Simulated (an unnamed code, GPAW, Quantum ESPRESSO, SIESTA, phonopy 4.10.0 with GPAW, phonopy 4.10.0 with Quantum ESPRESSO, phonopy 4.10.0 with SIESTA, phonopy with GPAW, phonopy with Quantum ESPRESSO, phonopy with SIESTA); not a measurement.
## BiN (F-43m): modes at Γ in several programs

Is this structure of BiN (F-43m) stable at the zone centre, and do the programs agree?

Method: DFT LDA, scalar-relativistic, plane waves, JTH PAW pseudopotentials (first level), in Quantum ESPRESSO 7.5.

The structure was built from a prototype and need not be the compound's stable phase.

### Step 1. The structure

It takes space group F-43m (No. 216, cubic). The conventional cell has a = 5.405 Å, b = 5.405 Å, c = 5.405 Å, α = 90.00°, β = 90.00°, γ = 90.00°. Nearest to Bi lie 4 N at 2.34 Å. Nearest to N lie 4 Bi at 2.34 Å. Farther neighbours and most contacts between anions are not listed.

### Step 2. A first look

A cheap run with smearing and empty bands tells whether the crystal has a gap, which sets the smearing width and the k meshes later on.

This step: DFT LDA, scalar-relativistic, plane waves, PAW; PAW set soft_1 (unnamed code).

input.yaml reads:

```yaml
crystal:
  lattice:
    - [0.0, 2.70269, 2.70269]
    - [2.70269, 0.0, 2.70269]
    - [2.70269, 2.70269, 0.0]
  atoms:
    - { symbol: Bi, position: [0.0, 0.0, 0.0] }
    - { symbol: "N", position: [0.25, 0.25, 0.25] }
kpoints:
  mp_grid: { grid: [6, 6, 6] }
hamiltonian:
  xc: lda
  pseudopotentials: { kind: paw, paw: { folder: soft_1 }, xc_functional: pbe }
scf:
  occupations: { method: gaussian, width: 0.1 }
output:
  forces: true
  stress: true
  eigenvalues: true
```

On the command line:

```
> dft run input.yaml --threads 4 --pin off --max-ram 9216MiB --backend cpu --events-out ev --progress --plain --runs-dir out
```

The runs that follow: relaxing the cell, Quantum ESPRESSO LDA; displaced cells, Quantum ESPRESSO LDA (own cell); force constants by phonopy, Quantum ESPRESSO LDA (own cell); the level's own cell, SIESTA LDA DZP; displaced cells, SIESTA LDA DZP (own cell); from forces to phonons, SIESTA LDA DZP (own cell); the two compared: Quantum ESPRESSO LDA JTH PAW 50 (own cell) and SIESTA LDA DZP (own cell); forces on displaced atoms, GPAW LDA dzp; force constants by phonopy, GPAW LDA dzp; the two compared: Quantum ESPRESSO LDA JTH PAW 50 (own cell) and GPAW LDA dzp; all levels side by side. Settings of the main run: X LDA, P JTH PAW, cutoff 50 Ry, smearing width 0.00735 Ry, 14×14×14 k-mesh, own relaxed cell on, 1×1×1 supercell, displacement 0.02 Å, n displaced cells 2.

**Question.** What will these runs give for the highest and lowest optical mode, Quantum ESPRESSO LDA JTH PAW 50 (own cell); and highest optical zone-centre mode (first level)?

2 atoms give 6 modes, of which three are translations at zero and 3 are optical. In the optical mode the centre of mass rests, so N takes the share M(Bi)/(M(N) + M(Bi)) = 94 % of the kinetic energy. With Quantum ESPRESSO LDA the optical modes of BiN at the zone centre lie at 332 cm⁻¹, so it is stable at Γ.

* highest and lowest optical mode, Quantum ESPRESSO LDA JTH PAW 50 (own cell): 332 and 332 cm⁻¹
* highest and lowest optical mode, SIESTA LDA DZP (own cell): 381 and 381 cm⁻¹
* highest and lowest optical mode, GPAW LDA dzp: 363 and 363 cm⁻¹
* highest optical zone-centre mode (no LO-TO term) (first level): 332.1 cm⁻¹

In the first level's cell, GPAW LDA dzp misses Quantum ESPRESSO LDA JTH PAW 50 by 9.3 % of its highest frequency (root mean square). Each in its own relaxed cell, SIESTA LDA DZP misses Quantum ESPRESSO LDA JTH PAW 50 by 15 % of its highest frequency (root mean square). SIESTA LDA DZP (own cell) and GPAW LDA dzp stand 5.3 % apart by the same measure, nearer to each other than either is to the first. The forces of GPAW LDA dzp don't sum to zero, a ripple of the grid, which takes part in the differences above. No row of the table has an imaginary mode at the zone centre; other wavevectors were not solved. These are harmonic frequencies at zero temperature: anharmonic shifts and linewidths and thermal expansion are left out. Spin-orbit coupling is left out, which can matter for the heavy elements here. The functional closes or nearly closes the gap here, so the crystal was run with smearing as for a metal, whatever it is in nature. The unnamed code's run uses PAW files made for PBE under another functional. The structure is a hypothetical one, built on a prototype. The electrons are smeared by 0.1 eV in the forces, which acts like an electron temperature; in a metal or semimetal, modes can move by several per cent with it and with the k mesh.

Measured cost (LDA, BiN, 2 atoms), on shared hosts:

| program | run | k-mesh | cutoff | basis | supercell | hardware | wall time |
| --- | --- | --- | --- | --- | --- | --- | --- |
| unnamed code | SCF | 6×6×6 | 420 eV | – | – | 4 threads of Arm Neoverse V2 | 0.45 s |

[Host names and launcher messages were left out of these logs when they were recorded.]

[Logs are printed without paths, hosts, clocks, repeated set-up lines and the standing remarks that a program may print on its own settings, such as how far it seeks lower states.]

[Hosts, paths, dates, database ids (printed as entryN), source tags and the programs' standing remarks are cut or masked in the printed files.]
